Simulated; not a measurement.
Computed results, one entry a study.

### Li2RuS2, from a guessed structure to a relaxed one

The structure is trigonal, space group P3m1 (No. 156). Conventional cell: a = 3.800 Å, b = 3.800 Å, c = 6.158 Å, α = 90.00°, β = 90.00°, γ = 120.00°. Ru has 4 S at 2.28 to 2.45 Å nearest. Nearest to S lie 6 Li at 2.29 to 2.53 Å and 1 Ru at 2.45 Å. S has 3 Ru at 2.28 Å and 4 Li at 2.44 to 2.85 Å nearest. Nearest to Li lie 6 S at 2.53 to 2.85 Å. Li has 4 S at 2.29 to 2.44 Å nearest. Farther neighbours and most contacts between anions are not listed.

| Quantity | Value |
| --- | --- |
| method | DFT, PBE, plane-wave PAW, files of the set soft_1, scalar-relativistic, no spin, cell and ions relaxed at zero pressure; PAW set soft_1 |
| program | unnamed code |
| settings | cutoff 420 eV, 8×8×5 k-mesh, Fermi-Dirac occupations, smearing width 0.05 eV, PAW set soft 1 |
| cost | 1 run, 16 s in all on 4 threads of Arm Neoverse V1, shared host (the runs of this entry) |
| notes | The runs have no spin, and magnetism wasn’t tested. |
| space group, relaxed | P3m1 |
| conventional cell | a = 3.800, b = 3.800, c = 6.158 Å; α = 90.0°, β = 90.0°, γ = 120.0° |
| volume per atom | 15.40 Å³ (guess 16.37) |

Li2RuS2 relaxes to P3m1 with a = 3.800, b = 3.800 and c = 6.158 Å. The guessed volume was 6 % too large.

**Mg2ZnS3: relaxing a made-up structure**

Symmetry: P-3m1, No. 164, trigonal system. The conventional cell has a = 3.673 Å, b = 3.673 Å, c = 8.976 Å, α = 90.00°, β = 90.00°, γ = 120.00°. Nearest to Zn lie 6 S at 2.57 Å. Nearest to S lie 6 Mg at 2.60 Å. Nearest to S lie 3 Zn at 2.57 Å and 3 Mg at 2.61 Å. Nearest to Mg lie 6 S at 2.60 to 2.61 Å. Farther neighbours and most contacts between anions are not listed.

| Quantity | Value |
| --- | --- |
| method | DFT, PBE, plane-wave PAW, files of the set soft_1, scalar-relativistic, no spin, cell and ions relaxed at zero pressure; PAW set soft_1 |
| program | unnamed code |
| settings | cutoff 420 eV, 8×8×3 k-mesh, Fermi-Dirac occupations, smearing width 0.05 eV, PAW set soft 1 |
| cost | 1 run, 7.8 s in all on 4 threads of Arm Neoverse V1, shared host (the runs of this entry) |
| space group, relaxed | P-3m1 |
| conventional cell | a = 3.673, b = 3.673, c = 8.976 Å; α = 90.0°, β = 90.0°, γ = 120.0° |
| volume per atom | 17.47 Å³ (guess 17.39) |

Mg2ZnS3 relaxes to P-3m1 with a = 3.673, b = 3.673 and c = 8.976 Å. The guessed volume was near the relaxed one.

[Hosts, paths, dates, database ids (printed as entryN), source tags and the programs' standing remarks are cut or masked in the printed files.]
